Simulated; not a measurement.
# Calculated records

### Lattice dynamics of HfO2 (model cell, started as fluorite)

The structure is cubic, space group Fm-3m (No. 225). The conventional cell has a = 5.044 Å, b = 5.044 Å, c = 5.044 Å, α = 90.00°, β = 90.00°, γ = 90.00°. Hf has 8 O at 2.18 Å nearest. Nearest to O lie 4 Hf at 2.18 Å. Farther neighbours and most contacts between anions are not listed.

- method: DFT PBEsol, scalar-relativistic, plane waves, PAW; PAW set soft_1
- program: unnamed code
- settings of one run: cutoff 420 eV, 8×8×8 k-mesh, 4×4×4 q-mesh, fixed occupations, PAW set soft 1
- cost: 4 runs, 62 s in all on 8 threads of Arm Neoverse V2, shared host (the runs of this entry)
- notes: The program’s warnings: phonon interpolation lacks quadrupole term and vibrations at or below zero. The program warns that the interpolation holds no quadrupole term, so branches close to Γ can be off in this crystal. Spin-orbit coupling is left out, which can matter for the heavy elements here. The PAW files were made for PBE and serve the other functionals too. The starting cell was built on a prototype and not taken from a measurement, so the phase need not exist. With the macroscopic field of the longitudinal modes the top of the zone-centre spectrum lies at 617 cm⁻¹, against 580 cm⁻¹ without it. These are harmonic frequencies at zero temperature: anharmonic shifts, linewidths and thermal expansion are left out.
- space group after relaxation (within 0.01 Å): Fm-3m
- volume per atom: 10.7 Å³
- gap on the k-mesh: 3.69 eV
- highest optical mode at the zone centre (no LO-TO term): 580 cm⁻¹
- top of the zone-centre spectrum with the field: 617 cm⁻¹
- lowest optical zone-centre mode: 236 cm⁻¹
- mean high-frequency dielectric constant: 5.38
- mean static dielectric constant: 36.7
- largest Born charge (third of the trace): 5.56 e
- lowest mode on the q mesh (acoustic modes at Γ apart): -221 cm⁻¹
- highest frequency on the path or at a solved wavevector: 691 cm⁻¹
- imaginary modes on the 4×4×4 q mesh: yes

Modes are clearly imaginary (beyond 10i cm⁻¹) at 2 of the 8 irreducible wavevectors, most at q = (0, -0.5, -0.5) (220.6i cm⁻¹), so this structure is not a minimum of the energy. Without the field, the optical modes at Γ span 236 to 580 cm⁻¹.

[Hosts, paths, dates, database ids (printed as entryN), source tags and the programs' standing remarks are cut or masked in the printed files.]
